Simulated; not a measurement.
# LaGaO3/LaScO3: band offsets and transmission through a thin layer, part 4 of 5

Wanted: offsets, T(E) and decay with thickness for LaGaO3/LaScO3. The lead is LaGaO3 perovskite(001) and the layer set into it LaScO3 perovskite(001), on a common net of side 4.07 Å (+3.6 % and +0.0 % against typed lattice constants near PBE's). Layer spacings come from each crystal relaxed along the normal on that net, and the joins take the mean spacing. The first steps treat the bulk crystals alone. PBEsol has lattice constants of its own, so the true strain differs.

PBEsol DFT, plane waves, PAW files (the session's first sound run).

So far. Step 9 (T(E) of the stack, stack LaGaO3 10 / LaScO3 8, barrier …): At the listed wavevectors the lead's channels close after -0.03 eV and open again at +2.56 eV (grid energies). At +2.76 eV, 0.2 eV over the upper of these grid energies, the mean transmission is 0.22, and at -0.23 eV it is 0.98. In the worse lead the potential repeats within 12 meV, which the program lets pass.

The structure was built from a prototype and need not be the compound's stable phase.

## (11) Aligning the bands

This step: Band offsets by the line-up of averaged potentials, PBEsol DFT, plane waves, PAW files.

The middles of both crystals in the thickest stack are taken as bulk-like. The averaged potential there ties each bulk run's band edges to one scale.

align.yaml reads:

```yaml
offset:
  left: { bulk: { run: LaGaO3.run }, window: [5.312, 11.558], period: 3.734 }
  right:
    bulk: { run: LaScO3.run }
    window: [23.051, 28.366]
    period: 4.003
  interface: { run: b8.run, axis: 3 }
```

Run with:

```sh
> dft align-bands align.yaml -- --threads 8 --pin off
```

Numbers of over 12 decimals in the logs are rounded to 6 here.

Log:

```text
valence offset +0.118 eV, conduction offset +0.208 eV (right less left)
  left: levels by pbesol on the potential of pbesol; from 5.31 to 11.56 Å its average varies by 0.0144 eV and climbs by +0.0144; the bulk's density to 0.00 %
  right: levels by pbesol on the potential of pbesol; from 23.05 to 28.37 Å its average varies by 0.0073 eV and climbs by +0.0066; the bulk's density to 0.00 %
  line-up -0.2161 eV
```

The job ended after 1.8 s (8 threads of AMD EPYC 9R45, shared host).

Numbers from this step:

- valence-band offset: 0.1179 eV
- conduction-band offset: 0.2081 eV
- line-up of the mean potentials: -0.2161 eV
- climb of the potential across the left window: 0.01436 eV
- climb of the potential across the right window: 0.006583 eV

The valence offset is +0.12 eV. Inside the windows the averaged potential varies by 0.014 eV at most, within the program's limit of 0.03 eV. By hand: the valence edge lies +4.973 eV from the mean potential in the first crystal and +5.307 eV in the second, and the means differ by -0.216 eV across the join, so the offset is (+5.307) − (+4.973) + (-0.216) = +0.118 eV.

## (12) The alignment as a diagram

This step: Band alignment, PBEsol DFT, plane waves, PAW files.

No new run: the edges on one scale.

Band alignment, in eV, zero at the valence edge of the left side:

```csv
,conduction bottom,valence top
LaGaO3 (PBEsol),2.53,0.00
LaScO3 (PBEsol),2.74,0.12
```

## (13) Relaxing the interfaces

This step: PBEsol DFT, plane waves, PAW files.

The stack is relaxed at a fixed cell, since the spacings at the joins were only estimated. The total length stays as laid. The atoms in the middle of the lead are held.

input.yaml reads:

```yaml
crystal:
  lattice:
    - [4.07, 0.0, 0.0]
    - [0.0, 4.07, 0.0]
    - [0.0, 0.0, 34.6818104949]
  atoms:
    - { symbol: O, position: [0.5, 0.5, 0.0] }
    - { symbol: La, position: [0.0, 0.0, 0.0] }
    - { symbol: O, position: [0.5, 0.0, 0.0538316416] }
    - { symbol: O, position: [0.0, 0.5, 0.0538316416] }
    - { symbol: Ga, position: [0.5, 0.5, 0.0538316416] }
    - { symbol: O, position: [0.5, 0.5, 0.1076632832] }
    - { symbol: La, position: [0.0, 0.0, 0.1076632832] }
    - { symbol: O, position: [0.5, 0.0, 0.1614949248] }
    - { symbol: O, position: [0.0, 0.5, 0.1614949248] }
    - { symbol: Ga, position: [0.5, 0.5, 0.1614949248] }
    - { symbol: O, position: [0.5, 0.5, 0.2153265664] }
    - { symbol: La, position: [0.0, 0.0, 0.2153265664] }
    - { symbol: O, position: [0.5, 0.0, 0.269158208] }
    - { symbol: O, position: [0.0, 0.5, 0.269158208] }
    - { symbol: Ga, position: [0.5, 0.5, 0.269158208] }
    - { symbol: O, position: [0.5, 0.5, 0.3229898496] }
    - { symbol: La, position: [0.0, 0.0, 0.3229898496] }
    - { symbol: O, position: [0.5, 0.0, 0.3768214913] }
    - { symbol: O, position: [0.0, 0.5, 0.3768214913] }
    - { symbol: Ga, position: [0.5, 0.5, 0.3768214913] }
    - { symbol: O, position: [0.5, 0.5, 0.4306531329] }
    - { symbol: La, position: [0.0, 0.0, 0.4306531329] }
    - { symbol: O, position: [0.5, 0.0, 0.4844847745] }
    - { symbol: O, position: [0.0, 0.5, 0.4844847745] }
    - { symbol: Ga, position: [0.5, 0.5, 0.4844847745] }
    - { symbol: O, position: [0.5, 0.5, 0.5402558193] }
    - { symbol: La, position: [0.0, 0.0, 0.5402558193] }
    - { symbol: O, position: [0.5, 0.0, 0.5979662673] }
    - { symbol: O, position: [0.0, 0.5, 0.5979662673] }
    - { symbol: Sc, position: [0.5, 0.5, 0.5979662673] }
    - { symbol: O, position: [0.5, 0.5, 0.6556767152] }
    - { symbol: La, position: [0.0, 0.0, 0.6556767152] }
    - { symbol: O, position: [0.5, 0.0, 0.7133871632] }
    - { symbol: O, position: [0.0, 0.5, 0.7133871632] }
    - { symbol: Sc, position: [0.5, 0.5, 0.7133871632] }
    - { symbol: O, position: [0.5, 0.5, 0.7710976112] }
    - { symbol: La, position: [0.0, 0.0, 0.7710976112] }
    - { symbol: O, position: [0.5, 0.0, 0.8288080592] }
    - { symbol: O, position: [0.0, 0.5, 0.8288080592] }
    - { symbol: Sc, position: [0.5, 0.5, 0.8288080592] }
    - { symbol: O, position: [0.5, 0.5, 0.8865185072] }
    - { symbol: La, position: [0.0, 0.0, 0.8865185072] }
    - { symbol: O, position: [0.5, 0.0, 0.9442289552] }
    - { symbol: O, position: [0.0, 0.5, 0.9442289552] }
    - { symbol: Sc, position: [0.5, 0.5, 0.9442289552] }
kpoints:
  mp_grid: { grid: [6, 6, 1] }
scf:
  occupations: { method: fixed }
  max_iter: 120
hamiltonian:
  xc: pbesol
relax:
  f_tol: 0.03
  max_steps: 40
  constraints: [{ sites: [5, 6, 7, 8, 9, 10, 11, 12, 13, 14, 15, 16, 17, 18, 19] }]
output:
  forces: true
```

Run with:

```sh
> dft run input.yaml --threads 8 --pin off --max-ram 20480MiB --backend cpu --events-out ev --progress --plain --runs-dir out
```

Log:

```text
[...]
Crystal: 45 atoms, lattice volume = 574.501 Å³
Basis set: ecut = 420 eV, 11275 PW (Γ), exchange–correlation on 60×60×480 points (8 copies of the dense FFT grid, shifted against one another)
Bands: 230, of which v1, the nominal top of the filled ones, is band 185 counted from 1 (184 counted from 0)
Symmetry: 8 space group operations
[...]
k-points: 10 of 36
[...]
SCF iter   1: F=—  HF=-97821.647722 eV  |F-HF|=—  |Δ(HF+E_count)|=         —  Δρ=1.78e-2  dr2=1.56e0  ethr=1.77e-3  ⟨swp⟩=3.5  Hψ=7912  notcnv=0  defer=236
[...]
SCF iter   6: F=-97821.278725 eV  HF=-97821.278730 eV  |F-HF|=5.60e-6  |Δ(HF+E_count)|=   3.78e-5  Δρ=5.07e-5  dr2=1.11e-5  ethr=6.08e-9  ⟨swp⟩=3.1  Hψ=9279  notcnv=0
SCF 1 converged in 6 iterations: F = -97821.278725 eV  dr2 = 1.11e-5
[...]
relax step   1: F+E_penalty+E_count = -97821.27872454 eV  Δ(F+E_penalty+E_count) = +0.000e0 eV  max|allowed force component| = 1.377e0 eV/Å  Δτ_max = 0.0000 Å  (6 SCF iters, dr2 threshold 2.25e-5 eV, accepted)
[...]
SCF iter   5: F=-97821.314557 eV  HF=-97821.314569 eV  |F-HF|=1.19e-5  |Δ(HF+E_count)|=   2.12e-5  Δρ=5.90e-5  dr2=1.64e-5  ethr=2.70e-8  ⟨swp⟩=3.0  Hψ=8794  notcnv=0
SCF 2 converged in 5 iterations: F = -97821.314557 eV  dr2 = 1.64e-5
[...]
relax step   2: F+E_penalty+E_count = -97821.31455692 eV  Δ(F+E_penalty+E_count) = -3.583e-2 eV  max|allowed force component| = 6.103e-1 eV/Å  Δτ_max = 0.0950 Å  (5 SCF iters, dr2 threshold 1.00e-4 eV, accepted)
SCF iter   1: F=—  HF=-97821.370465 eV  |F-HF|=—  |Δ(HF+E_count)|=         —  Δρ=1.89e-3  dr2=1.97e-2  ethr=2.99e-5  ⟨swp⟩=4.8  Hψ=5112  notcnv=0  defer=425
[...]
SCF iter   5: F=-97821.365977 eV  HF=-97821.365980 eV  |F-HF|=2.62e-6  |Δ(HF+E_count)|=   7.34e-7  Δρ=2.81e-5  dr2=4.18e-6  ethr=6.29e-9  ⟨swp⟩=4.3  Hψ=7109  notcnv=0
SCF 3 converged in 5 iterations: F = -97821.365977 eV  dr2 = 4.18e-6
[...]
relax step   3: F+E_penalty+E_count = -97821.36597713 eV  Δ(F+E_penalty+E_count) = -5.142e-2 eV  max|allowed force component| = 3.858e-1 eV/Å  Δτ_max = 0.0393 Å  (5 SCF iters, dr2 threshold 2.33e-5 eV, accepted)
[...]
relax step   4: F+E_penalty+E_count = -97821.37768204 eV  Δ(F+E_penalty+E_count) = -1.170e-2 eV  max|allowed force component| = 4.903e-2 eV/Å  Δτ_max = 0.0265 Å  (5 SCF iters, dr2 threshold 2.92e-5 eV, accepted)
SCF iter   1: F=—  HF=-97821.377108 eV  |F-HF|=—  |Δ(HF+E_count)|=         —  Δρ=3.58e-4  dr2=3.36e-4  ethr=1.74e-6  ⟨swp⟩=2.4  Hψ=4158  notcnv=0  defer=416
[...]
SCF iter   6: F=-97821.377918 eV  HF=-97821.377918 eV  |F-HF|=1.55e-8  |Δ(HF+E_count)|=   7.35e-9  Δρ=2.25e-6  dr2=2.30e-8  ethr=2.70e-11  ⟨swp⟩=4.4  Hψ=7092  notcnv=0
SCF 5 converged in 6 iterations: F = -97821.377918 eV  dr2 = 2.30e-8
relax step   5: F+E_penalty+E_count = -97821.37791839 eV  Δ(F+E_penalty+E_count) = -2.363e-4 eV  max|allowed force component| = 8.714e-3 eV/Å  Δτ_max = 0.0047 Å  (6 SCF iters, accepted)
SCF converged after 6 iterations
Free energy (F): -97821.377918 eV
[...]
Internal energy: -97821.377918 eV  (E = F + TS)
E sigma→0 (E₀):  -97821.377918 eV
Fermi energy:    10.639261 eV
[...]
--- Forces (eV/Å), atoms counted from 1 ---
  atom   1  O      0.00000000     0.00000000    -0.00102078
  atom   2  La    -0.00000000     0.00000000     0.00215160
  atom   3  O      0.00000000     0.00000000     0.00034474
  atom   4  O     -0.00000000     0.00000000     0.00034474
  atom   5  Ga     0.00000000     0.00000000    -0.00238911
  atom   6  O     -0.00000000     0.00000000     0.00785361
  atom   7  La    -0.00000000     0.00000000    -0.04697067
  atom   8  O     -0.00000000     0.00000000    -0.00352048
  atom   9  O      0.00000000     0.00000000    -0.00352048
  atom  10  Ga     0.00000000     0.00000000    -0.00212075
  atom  11  O     -0.00000000     0.00000000    -0.00135315
  atom  12  La    -0.00000000     0.00000000     0.00387099
  atom  13  O     -0.00000000     0.00000000    -0.00174564
  atom  14  O     -0.00000000     0.00000000    -0.00174564
  atom  15  Ga    -0.00000000     0.00000000     0.00199111
  atom  16  O      0.00000000     0.00000000    -0.00182836
  atom  17  La     0.00000000     0.00000000     0.01074437
  atom  18  O     -0.00000000     0.00000000     0.01282444
  atom  19  O     -0.00000000     0.00000000     0.01282444
  atom  20  Ga    -0.00000000     0.00000000     0.02170543
  atom  21  O      0.00000000     0.00000000    -0.00462081
  atom  22  La     0.00000000     0.00000000     0.00871387
  atom  23  O      0.00000000     0.00000000    -0.00650137
  atom  24  O      0.00000000     0.00000000    -0.00650137
  atom  25  Ga     0.00000000     0.00000000     0.00773851
  atom  26  O     -0.00000000     0.00000000    -0.00502973
  atom  27  La     0.00000000     0.00000000     0.00465721
  atom  28  O      0.00000000     0.00000000    -0.00027774
  atom  29  O      0.00000000     0.00000000    -0.00027774
  atom  30  Sc     0.00000000     0.00000000    -0.00246060
  atom  31  O      0.00000000     0.00000000     0.00108174
  atom  32  La    -0.00000000     0.00000000     0.00107593
  atom  33  O      0.00000000     0.00000000    -0.00130604
  atom  34  O      0.00000000     0.00000000    -0.00130604
  atom  35  Sc     0.00000000     0.00000000    -0.00017823
  atom  36  O      0.00000000     0.00000000    -0.00302507
  atom  37  La    -0.00000000     0.00000000     0.00347834
  atom  38  O      0.00000000     0.00000000    -0.00301530
  atom  39  O      0.00000000     0.00000000    -0.00301530
  atom  40  Sc     0.00000000     0.00000000     0.00358714
  atom  41  O     -0.00000000     0.00000000    -0.00558787
  atom  42  La    -0.00000000     0.00000000     0.00414151
  atom  43  O      0.00000000     0.00000000    -0.00281290
  atom  44  O      0.00000000     0.00000000    -0.00281290
  atom  45  Sc     0.00000000     0.00000000     0.00572511
  max |Σ_I F_I| component: 8.92e-5 eV/Å
--- Relaxed structure (5 steps of the walk, 5 accepted, 0 SCFs on fresh bases) ---
  F+E_penalty+E_count = -97821.37791839 eV   max|allowed force component| = 8.714e-3 eV/Å
  atoms:
    - { symbol: O, position: [0.5, 0.5, 0.000377921] }
    - { symbol: La, position: [0, 0.0, -0.00041254] }
    - { symbol: O, position: [0.5, 0.0, 0.053562] }
    - { symbol: O, position: [0, 0.5, 0.053562] }
    - { symbol: Ga, position: [0.5, 0.5, 0.053825] }
    - { symbol: O, position: [0.5, 0.5, 0.1076632832] }
    - { symbol: La, position: [0.0, 0.0, 0.1076632832] }
    - { symbol: O, position: [0.5, 0.0, 0.1614949248] }
    - { symbol: O, position: [0.0, 0.5, 0.1614949248] }
    - { symbol: Ga, position: [0.5, 0.5, 0.1614949248] }
    - { symbol: O, position: [0.5, 0.5, 0.2153265664] }
    - { symbol: La, position: [0.0, 0.0, 0.2153265664] }
    - { symbol: O, position: [0.5, 0.0, 0.269158208] }
    - { symbol: O, position: [0.0, 0.5, 0.269158208] }
    - { symbol: Ga, position: [0.5, 0.5, 0.269158208] }
    - { symbol: O, position: [0.5, 0.5, 0.3229898496] }
    - { symbol: La, position: [0.0, 0.0, 0.3229898496] }
    - { symbol: O, position: [0.5, 0.0, 0.376821] }
    - { symbol: O, position: [0.0, 0.5, 0.376821] }
    - { symbol: Ga, position: [0.5, 0.5, 0.376821] }
    - { symbol: O, position: [0.5, 0.5, 0.430715] }
    - { symbol: La, position: [0, 0.0, 0.430808] }
    - { symbol: O, position: [0.5, 0.0, 0.484874] }
    - { symbol: O, position: [0, 0.5, 0.484874] }
    - { symbol: Ga, position: [0.5, 0.5, 0.484578] }
    - { symbol: O, position: [0.5, 0.5, 0.538047] }
    - { symbol: La, position: [0, 0.0, 0.538853] }
    - { symbol: O, position: [0.5, 0.0, 0.596357] }
    - { symbol: O, position: [0, 0.5, 0.596357] }
    - { symbol: Sc, position: [0.5, 0.5, 0.595996] }
    - { symbol: O, position: [0.5, 0.5, 0.653624] }
    - { symbol: La, position: [0, 0.0, 0.653713] }
    - { symbol: O, position: [0.5, 0.0, 0.711464] }
    - { symbol: O, position: [0, 0.5, 0.711464] }
    - { symbol: Sc, position: [0.5, 0.5, 0.711444] }
    - { symbol: O, position: [0.5, 0.5, 0.769226] }
    - { symbol: La, position: [0, 0.0, 0.769225] }
    - { symbol: O, position: [0.5, 0.0, 0.826993] }
    - { symbol: O, position: [0, 0.5, 0.826993] }
    - { symbol: Sc, position: [0.5, 0.5, 0.827010] }
    - { symbol: O, position: [0.5, 0.5, 0.884821] }
    - { symbol: La, position: [0, 0.0, 0.884734] }
    - { symbol: O, position: [0.5, 0.0, 0.942082] }
    - { symbol: O, position: [0, 0.5, 0.942082] }
    - { symbol: Sc, position: [0.5, 0.5, 0.942441] }
```

Run time: 24 s. Hardware: 8 threads; peak memory 4.8 GiB.

Relaxation path:

```csv
step,energy less that of the first step (eV),largest force component (eV/Å)
1,0.0000,1.3770
2,-0.0358,0.6103
3,-0.0873,0.3858
4,-0.0990,0.0490
5,-0.0992,0.0087
```

Forces are held to the 8 operations that the run works with; a distortion that breaks them can't arise in this run.

The atoms that moved most (Å):

```csv
atom,dx,dy,dz,length
O26,0.000,0.000,-0.077,0.077
O43,0.000,0.000,-0.074,0.074
O44,0.000,0.000,-0.074,0.074
O31,0.000,0.000,-0.071,0.071
Sc30,0.000,0.000,-0.068,0.068
La32,0.000,0.000,-0.068,0.068
Sc35,0.000,0.000,-0.067,0.067
O33,0.000,0.000,-0.067,0.067
```

Numbers from this step:

- free energy: -97821.3779 eV
- Fermi energy: 10.64 eV

The largest force component on a free atom ends at 0.0087 eV/Å.

## (14) T(E) with relaxed joins, stack LaGaO3 10 / LaScO3 8, barrier thickness 15.94 Å

This step: PBEsol DFT, plane waves, PAW files; ballistic transmission by layer matching, the first crystal as both leads.

T(E) again on the relaxed positions.

input.yaml reads:

```yaml
crystal:
  lattice:
    - [4.07, 0.0, 0.0]
    - [0.0, 4.07, 0.0]
    - [0.0, 0.0, 34.6818104949]
  atoms:
    - { symbol: O, position: [0.5, 0.5, 0.0003779208] }
    - { symbol: La, position: [0.0, 0.0, -0.0004125396] }
    - { symbol: O, position: [0.5, 0.0, 0.0535622316] }
    - { symbol: O, position: [0.0, 0.5, 0.0535622316] }
    - { symbol: Ga, position: [0.5, 0.5, 0.0538247676] }
    - { symbol: O, position: [0.5, 0.5, 0.1076632832] }
    - { symbol: La, position: [0.0, 0.0, 0.1076632832] }
    - { symbol: O, position: [0.5, 0.0, 0.1614949248] }
    - { symbol: O, position: [0.0, 0.5, 0.1614949248] }
    - { symbol: Ga, position: [0.5, 0.5, 0.1614949248] }
    - { symbol: O, position: [0.5, 0.5, 0.2153265664] }
    - { symbol: La, position: [0.0, 0.0, 0.2153265664] }
    - { symbol: O, position: [0.5, 0.0, 0.269158208] }
    - { symbol: O, position: [0.0, 0.5, 0.269158208] }
    - { symbol: Ga, position: [0.5, 0.5, 0.269158208] }
    - { symbol: O, position: [0.5, 0.5, 0.3229898496] }
    - { symbol: La, position: [0.0, 0.0, 0.3229898496] }
    - { symbol: O, position: [0.5, 0.0, 0.3768214913] }
    - { symbol: O, position: [0.0, 0.5, 0.3768214913] }
    - { symbol: Ga, position: [0.5, 0.5, 0.3768214913] }
    - { symbol: O, position: [0.5, 0.5, 0.4307147378] }
    - { symbol: La, position: [0.0, 0.0, 0.4308077595] }
    - { symbol: O, position: [0.5, 0.0, 0.4848742749] }
    - { symbol: O, position: [0.0, 0.5, 0.4848742749] }
    - { symbol: Ga, position: [0.5, 0.5, 0.4845777617] }
    - { symbol: O, position: [0.5, 0.5, 0.5380470741] }
    - { symbol: La, position: [0.0, 0.0, 0.5388527314] }
    - { symbol: O, position: [0.5, 0.0, 0.5963571079] }
    - { symbol: O, position: [0.0, 0.5, 0.5963571079] }
    - { symbol: Sc, position: [0.5, 0.5, 0.5959962144] }
    - { symbol: O, position: [0.5, 0.5, 0.6536237626] }
    - { symbol: La, position: [0.0, 0.0, 0.6537130373] }
    - { symbol: O, position: [0.5, 0.0, 0.7114637434] }
    - { symbol: O, position: [0.0, 0.5, 0.7114637434] }
    - { symbol: Sc, position: [0.5, 0.5, 0.7114435221] }
    - { symbol: O, position: [0.5, 0.5, 0.7692262174] }
    - { symbol: La, position: [0.0, 0.0, 0.7692248831] }
    - { symbol: O, position: [0.5, 0.0, 0.8269930525] }
    - { symbol: O, position: [0.0, 0.5, 0.8269930525] }
    - { symbol: Sc, position: [0.5, 0.5, 0.8270100256] }
    - { symbol: O, position: [0.5, 0.5, 0.8848209452] }
    - { symbol: La, position: [0.0, 0.0, 0.884734328] }
    - { symbol: O, position: [0.5, 0.0, 0.942081847] }
    - { symbol: O, position: [0.0, 0.5, 0.942081847] }
    - { symbol: Sc, position: [0.5, 0.5, 0.9424406116] }
kpoints:
  mp_grid: { grid: [6, 6, 1] }
scf:
  occupations: { method: fixed }
  max_iter: 120
hamiltonian:
  xc: pbesol
output:
  eigenvalues: true
  dos: null
  transmission:
    leads: [[10, 15]]
    kpoints: [[0.0, 0.0], [0.5, 0.5]]
    e_range: [-1.5, 4.5]
    de: 0.07
  write_potential: true
  write_density: true
  volumetric_format: npy
checkpoint:
  write: relaxed.run
  compress: false
  write_wavefunctions: false
```

Log:

```text
[...]
Crystal: 45 atoms, lattice volume = 574.501 Å³
Basis set: ecut = 420 eV, 11275 PW (Γ)
Bands: 230, of which v1, the nominal top of the filled ones, is band 185 counted from 1 (184 counted from 0)
Symmetry: 8 space group operations
[...]
k-points: 10 of 36
[...]
SCF iter   1: F=—  HF=-97821.747484 eV  |F-HF|=—  |Δ(HF+E_count)|=         —  Δρ=1.79e-2  dr2=1.57e0  ethr=1.77e-3  ⟨swp⟩=3.1  Hψ=8090  notcnv=0  defer=236
[...]
SCF iter   9: F=-97821.377533 eV  HF=-97821.377533 eV  |F-HF|=1.98e-8  |Δ(HF+E_count)|=   3.21e-8  Δρ=2.38e-6  dr2=4.23e-8  ethr=2.70e-11  ⟨swp⟩=12.7  Hψ=10007  notcnv=0
SCF 1 converged in 9 iterations: F = -97821.377533 eV  dr2 = 4.23e-8
[...]
transmission: 21 of 112 steps passed
transmission: 37 of 112 steps passed
[...]
transmission: 112 of 112 steps passed
SCF converged after 9 iterations
Free energy (F): -97821.377533 eV
[...]
Internal energy: -97821.377533 eV  (E = F + TS)
E sigma→0 (E₀):  -97821.377533 eV
Fermi energy:    10.639168 eV
[...]
--- Band table (eV; the first three rows and the last of 10) ---
  k-point 0: bands = [... 181 lower, 10.5426, 10.5426, 10.6392, 10.6392, 13.1871, 13.3897, 13.4682, 13.6858, ... 41 higher]
  k-point 1: bands = [... 181 lower, 10.2951, 10.4287, 10.4695, 10.5446, 13.5387, 13.6525, 13.6979, 13.7642, ... 41 higher]
  k-point 2: bands = [... 181 lower, 10.3120, 10.3678, 10.3934, 10.4323, 13.7828, 13.7840, 13.8008, 13.8248, ... 41 higher]
  k-point 9: bands = [... 181 lower, 10.5044, 10.5044, 10.5399, 10.5399, 13.8139, 13.8139, 13.8462, 13.8462, ... 41 higher]
--- Transmission ---
  basis      : 145 plane waves across, 56 finite elements along
  points     : 2, as listed
[...]
channels       : 0.000000e0 a spin
[...]
slowest decay  : 0.2714 /Å at (0.0000, 0.0000)
  junction   : crystal 0 to crystal 0, 9.57 to 40.51 Å
    transmission   : 0.000000e0 a spin
[...]
```

It took 13 s on 8 threads; peak memory 5 GiB; 96 s of CPU time.

Numbers from this step:

| Property | Result |
| --- | --- |
| free energy | -97821.3775 eV |
| gap on the k-mesh | 2.548 eV |
| potential step in the lower lead | 31.2 meV |

One spin. Table of transmission, mean over the listed wavevectors by energy, zero at the highest filled level on the SCF mesh:

```csv
energy (eV),"transmission, mean over the listed wavevectors"
-1.50,1.86
-1.29,0.956
-1.08,1.95
-0.87,1.45
-0.66,1.51
-0.45,0.924
-0.24,0.997
-0.03,0
0.11,0
0.32,0
0.53,0
0.74,0
0.95,0
1.16,0
1.37,0
1.58,0
1.79,0
2.00,0
2.21,0
2.42,0
2.63,0.0191
2.84,0.401
2.91,0.494
2.98,0.419
3.19,2.5e-5
3.40,9.6e-6
3.61,0.00656
3.82,0.0257
3.96,0.892
4.03,0.495
4.24,0.969
4.45,0.945
```

At the listed wavevectors the lead's channels close after -0.10 eV and open again at +2.49 eV (grid energies). At +2.69 eV, 0.2 eV over the upper of these grid energies, the mean transmission is 0.053, and at -0.30 eV it is 0.99. In the worse lead the potential repeats within 31 meV, which the program flags as too much for a lead, so the lead is short or a field runs through it.

[end of part 4 of 5]

[Logs are printed without paths, hosts, clocks, repeated set-up lines and the standing remarks that a program may print on its own settings, such as how far it seeks lower states.]

[Hosts, paths, dates, database ids (printed as entryN), source tags and the programs' standing remarks are cut or masked in the printed files.]
